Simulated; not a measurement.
# How settings change the result for liquid (K,Li)2CO3 at 1000 K (114 atoms), part 3 of 3

Aim: see how far forces, energy, pressure and gap of liquid (K,Li)2CO3 at 1000 K (114 atoms) move when the settings change, and what each change costs. A setting counts as converged where the r.m.s. difference of forces stays under 1 % of the r.m.s. force.

Kohn-Sham DFT, PBE, PAW (set soft_2), plane waves.

The cell: 19 C, 57 O, 14 K and 24 Li. The network of bonds at the start is that of the classical potential that made the cell. The Brillouin zone is sampled at Γ only, in a cell whose shortest periodic width is 12 Å.

So far. Step 5 (Accuracy high): Forces differ from the reference by 0.018 meV/Å r.m.s., 7.0e-4 % of their size, well within a tolerance of 1 %. Step 6 (Cutoff 300 eV): Forces differ from the reference by 109 meV/Å r.m.s., 4.4 % of their size, over a tolerance of 1 %; the energy by +256 meV/atom, the pressure by +0.56 GPa and the gap by -0.0074 eV. The setting is coarser than the default on purpose.

## 8. The reference in detail

With the settings judged, the reference run is read for its physics.

Length of the force by element:

```tsv
element	coordination	atoms	mean length of the force (eV/Å)	spread	least	most
C	all	19	4.95	2.10	1.36	9.97
K	all	14	0.551	0.236	0.288	0.907
Li	all	24	0.655	0.351	0.187	1.88
O	all	57	4.43	2.75	0.502	12.9
```

Intrinsic-atomic-orbital charges by element:

```tsv
element	coordination	atoms	mean charge (e)	spread	least	most
C	all	19	0.608	0.0195	0.579	0.647
K	all	14	0.857	0.011	0.838	0.880
Li	all	24	0.766	0.0154	0.746	0.814
O	all	57	-0.735	0.0457	-0.825	-0.636
```

Density of states as counts of states in windows of 1 eV (from the Fermi level), total and the larger projections:

```tsv
from (eV)	to (eV)	total	O p	C p	O s	K p
-18	-16	0.0	0.0	0.0	0.0	0.0
-16	-15	3.8	0.0	0.0	0.0	3.8
-15	-14	16.0	0.1	0.0	0.0	15.8
-14	-13	58.2	0.6	0.1	0.1	57.2
-13	-12	6.0	0.1	0.0	0.0	5.9
-12	-11	0.0	0.0	0.0	0.0	0.0
-11	-10	2.0	1.1	0.0	0.5	0.0
-10	-9	10.2	5.8	0.2	2.6	0.0
-9	-8	36.0	21.3	4.0	7.1	0.2
-8	-7	54.9	34.1	11.5	6.9	0.3
-7	-6	48.2	31.0	9.7	5.9	0.2
-6	-5	2.6	2.2	0.1	0.1	0.0
-5	-4	18.4	17.3	0.1	0.1	0.0
-4	-3	55.7	53.1	0.2	0.2	0.1
-3	-2	72.0	69.4	0.2	0.2	0.1
-2	-1	26.6	25.9	0.0	0.0	0.0
-1	0	14.6	14.3	0.0	0.0	0.0
0	1	0.8	0.8	0.0	0.0	0.0
1	2	2.0	0.5	0.4	0.2	0.0
2	3	7.6	1.6	1.7	0.4	0.0
3	4	25.9	5.8	6.1	0.9	0.1
4	5	29.8	4.6	4.6	0.9	0.0
```

The curve was stored every 0.10 eV, coarse against its broadening of 0.08 eV, so these counts are rough.

With fixed occupations the program's Fermi level is the highest filled level; weight inside the gap is the broadening of levels at its edges.

Between -26 and -18 eV lie 114 more states.

The stored curve holds about 540 of the 616 electrons; the rest, give or take the few that broadening carries across the Fermi level, lie in deeper levels below its range.

The levels nearest the highest filled one (over half full), pooled over k-points and spins:

```tsv
level less the highest filled one (eV)	occupation
-0.730	2
-0.706	2
-0.542	2
-0.539	2
-0.486	2
0	2
1.78	0
2.29	0
2.67	0
2.85	0
2.99	0
3.07	0
```

Valence density in the ac plane at fractional y = 0.360, with atoms of O and C and K and Li within 0.2 Å of it. It is the smooth field of the valence electrons, not physical close to the nuclei.

Ten steps, logarithmic in the rise over the least value, from '0' (0.0 e/Å³) to '9' (6.5 e/Å³), each cell a mean:
```
211258985210112110000001233468874
211247875311355531000000012379985
100135664212577752000001111357864
000135664212467642000123321124431
000136886311234421001356643258720
000136886410011100001367763269830
000124664210000000001246542124311
001111221000000000000122221000011
124310000000000111000011110001122
323200000000002455310012221002344
321100000000014788631123331012455
221110000000025788741112221001344
111111000000013677531001100000111
112221000000001233211110000000000
245542100000000011222221000000001
479963100011100113444432000001112
479963111355531124666532000037732
356642113688863124676531000059951
122221013689873124665421000025521
110000002577752135665311111112332
310000000233321124553212343224554
310000000000000012221124676556775
210112321000000000000024788777654
101236663100000000000013566677643
```
Columns run along a (11.7 Å), rows up along c (11.7 Å). Atoms in or near the plane, at fractional coordinates: O at (0.08, 0.32), C at (0.87, 0.03), O at (0.91, 0.93), K at (0.34, 0.23), Li at (0.89, 0.78), Li at (0.90, 0.27).

ELF in the ac plane at fractional y = 0.360, with atoms of O and C and K and Li within 0.2 Å of it. It is the smooth field of the valence electrons, not physical close to the nuclei.

Ten even steps from '0' (0.01 × 1e-1) to '9' (9.67 × 1e-1), each cell a mean:
```
201477777300134310000013432377776
500367876200478762000000000476588
300135654202789884000111000488887
000124665201689874001566531123332
000257777520267641003788874036500
000378888740012100003788886159810
000158887530000000002578886102100
000013443100000000000123332000000
102300000000000122100000000001222
511100000000004677620001210004677
620000000000027888861013431004788
300222100000038888871013431003566
000111000000026888840000100001222
011100000000001343100110000000000
566542100000000000001332000000002
887775200022100023322333100000004
786786201578740025654432000016512
578885104888883013544531000049930
134552005887884013455420000002200
100010004788872047776310121002454
520000000356520168886202675114787
630001210000000146652016887436777
310146775200000001110037877734654
000378887410000000000037876634531
```
Columns run along a (11.7 Å), rows up along c (11.7 Å). Atoms in or near the plane, at fractional coordinates: O at (0.08, 0.32), C at (0.87, 0.03), O at (0.91, 0.93), K at (0.34, 0.23), Li at (0.89, 0.78), Li at (0.90, 0.27).

Mean intrinsic-atomic-orbital charges: C +0.61, K +0.86, Li +0.77, O -0.74 e.

## 9. Structure statistics

Bonds and neighbours are counted at the geometry of the runs.

Density 1.9 g/cm³, 14.21 Å³ an atom.

Pair distribution functions g(r), in bins of 0.2 Å:

```tsv
r (Å)	total	O-O	O-Li	O-C	O-K	Li-Li	Li-C
1.10	0.43	0.00	0.00	2.58	0.00	0.00	0.00
1.30	3.04	0.00	0.00	18.29	0.00	0.00	0.00
1.50	0.05	0.00	0.00	0.29	0.00	0.00	0.00
1.70	0.03	0.00	0.15	0.00	0.00	0.00	0.00
1.90	0.65	0.11	2.98	0.00	0.00	0.00	0.00
2.10	1.78	2.75	5.08	0.00	0.00	0.00	0.31
2.30	1.04	1.86	1.95	0.00	0.00	0.00	2.34
2.50	0.62	0.07	1.14	0.00	0.66	1.44	3.20
2.70	0.83	0.06	0.91	0.00	2.50	1.88	3.16
2.90	0.93	0.94	0.28	0.07	2.70	1.06	2.53
3.10	0.91	0.94	0.49	0.25	1.10	1.91	1.77
3.30	0.93	1.45	0.44	0.38	1.27	1.47	1.18
3.50	1.00	0.97	1.11	0.74	0.99	1.46	0.46
3.70	1.15	0.86	1.17	1.65	1.25	0.67	0.62
3.90	1.17	0.89	1.35	1.60	0.80	0.44	0.47
4.10	1.00	0.78	1.06	1.63	0.81	0.93	0.17
4.30	0.94	0.77	0.53	1.25	1.04	0.83	0.37
4.50	0.96	1.14	0.89	0.91	1.11	1.21	0.42
4.70	1.04	1.36	0.83	1.10	1.02	1.02	0.45
4.90	0.95	0.97	0.94	0.82	1.08	0.93	1.12
5.10	0.99	1.16	0.84	0.96	0.65	0.86	1.58
5.30	0.93	1.04	0.80	1.06	0.81	0.80	1.00
5.50	0.99	1.05	0.76	1.32	0.99	1.41	0.75
5.70	1.04	1.06	1.00	1.27	0.94	1.17	1.00
```

Bonds by pair of elements; cutoffs follow the first minimum of g(r), held within bounds set by covalent radii, and pairs that aren't listed don't count as bonded:

```tsv
pair A-B	cutoff (Å)	bonds	mean length (Å)	spread (Å)	shortest (Å)	B about A	A about B
O-Li	2.58	108	2.15	0.196	1.79	1.90	4.5
O-C	1.73	57	1.27	0.054	1.15	1	3
O-K	3.18	68	2.85	0.167	2.46	1.19	4.86
```

The cutoffs for O-Li and O-K fall short of the minimum of g(r), so counts run low and odd coordinations can be artefacts.

How many atoms have how many bonded neighbours:

```tsv
element	mean	2	3	4	5	6	7
C	3	0	19	0	0	0	0
K	4.86	0	2	4	3	4	1
Li	4.5	0	2	9	12	1	0
O	4.09	1	11	27	18	0	0
```

For some of the pairs, g(r) has its first main peak near 2.2 Å (O-O), 2.0 Å (O-Li), 1.3 Å (O-C), 2.8 Å (O-K) and 2.4 Å (Li-C).

Local excerpt of 13 atoms (numbers count through the whole input) about O66, which bears the longest force; x, y, z are measured from there.

```tsv
atom	x	y	z	distance (Å)	bonds	intrinsic-atomic-orbital charge (e)	Fx	Fy	Fz (eV/Å)
O66	0.00	0.00	0.00	0.00	4	-0.66	2.43	11.81	4.50
C65	-0.31	-1.08	-0.24	1.15	3	0.61	-0.37	-5.88	-4.07
O68	-0.25	-1.25	-1.56	2.02	5	-0.81	-0.57	-3.09	-1.46
Li107	1.00	1.74	0.44	2.06	4	0.75	0.52	0.15	0.23
O67	-0.44	-1.97	0.67	2.13	4	-0.75	-0.68	-1.37	0.00
Li105	0.96	0.85	-2.04	2.40	4	0.77	0.01	-0.12	0.15
K90	-2.09	0.40	1.78	2.78	6	0.86	0.23	0.19	0.08
O75	2.79	0.93	0.01	2.94	3	-0.74	-5.82	-2.94	-5.95
K84	2.43	-2.18	-0.40	3.28	4	0.88	0.45	0.65	0.35
C73	3.18	0.85	1.18	3.50	3	0.59	-1.39	5.63	-1.05
O76	2.45	1.40	2.09	3.52	3	-0.75	-1.48	-1.58	2.59
O12	-2.05	2.87	0.62	3.58	4	-0.70	2.35	-2.04	-4.39
Li113	-1.98	-2.98	0.32	3.59	5	0.78	-0.21	0.00	0.27
```

The column of bonds counts only the pairs O-Li within 2.58 Å, O-C within 1.73 Å, O-K within 3.18 Å; other neighbours, such as metal atoms beside each other in a compound, aren't counted, and periodic images can show an atom twice.

## 10. Results

| Quantity | Value |
| --- | --- |
| free energy per atom | -557.8384 eV/atom |
| pressure | 6.356 GPa |
| r.m.s. force component | 2.487 eV/Å |
| gap (highest filled to lowest empty level) | 1.778 eV |
| wall time of the 5 DFT runs | 4.5 min |

**Reading.** Tightening the reference moves its forces by 7.0e-4 % with the preset high at the same cutoff, within the tolerance. No finished run tests a higher cutoff or a denser k-mesh on its own, so convergence there is open. Of the other numerical variants, cutoff 300 eV (4.4 %) lies over 1 %. Among the changes of functional, dispersion, potentials or spin set against this reference, functional HSE06 moves the forces most, by 425 meV/Å r.m.s. (17 %). The gap changes by +1.67 eV with HSE06.

Filled and empty levels are parted by 1.78 eV (at Γ alone); a semilocal functional tends to put such gaps too low. In a disordered cell it changes from sample to sample and from frame to frame.

What to keep in mind: The force components of 2.5 eV/Å r.m.s. come partly from thermal motion and partly from the difference between the classical potential and DFT. The stress is far from hydrostatic: its diagonal is 4.5, 6.8, 7.8 GPa, compression counted positive. The pressure of 6.4 GPa is that of one thermal frame, in which the classical model's bond lengths enter as well as the volume, without the kinetic term.

Measured cost of this study's runs, whether or not they are used above (K14Li24C19O57, 114 atoms, k-mesh 1×1×1), all on 4 threads of Intel Xeon 6975P-C (Granite Rapids), shared host:

| run | level | cutoff | runs | wall time |
| --- | --- | --- | --- | --- |
| SCF and DOS | PBE | 420 eV | 2 | 13 to 14 s each |
| SCF and DOS | HSE06 | 420 eV | 1 | 3.4 min |
| SCF and DOS | r2SCAN | 500 eV | 1 | 32 s |
| SCF and DOS (altered settings) | PBE | 300 eV | 1 | 8.4 s |

[Logs are printed without paths, hosts, clocks, repeated set-up lines and the standing remarks that a program may print on its own settings, such as how far it seeks lower states.]

[Hosts, paths, dates, database ids (printed as entryN), source tags and the programs' standing remarks are cut or masked in the printed files.]
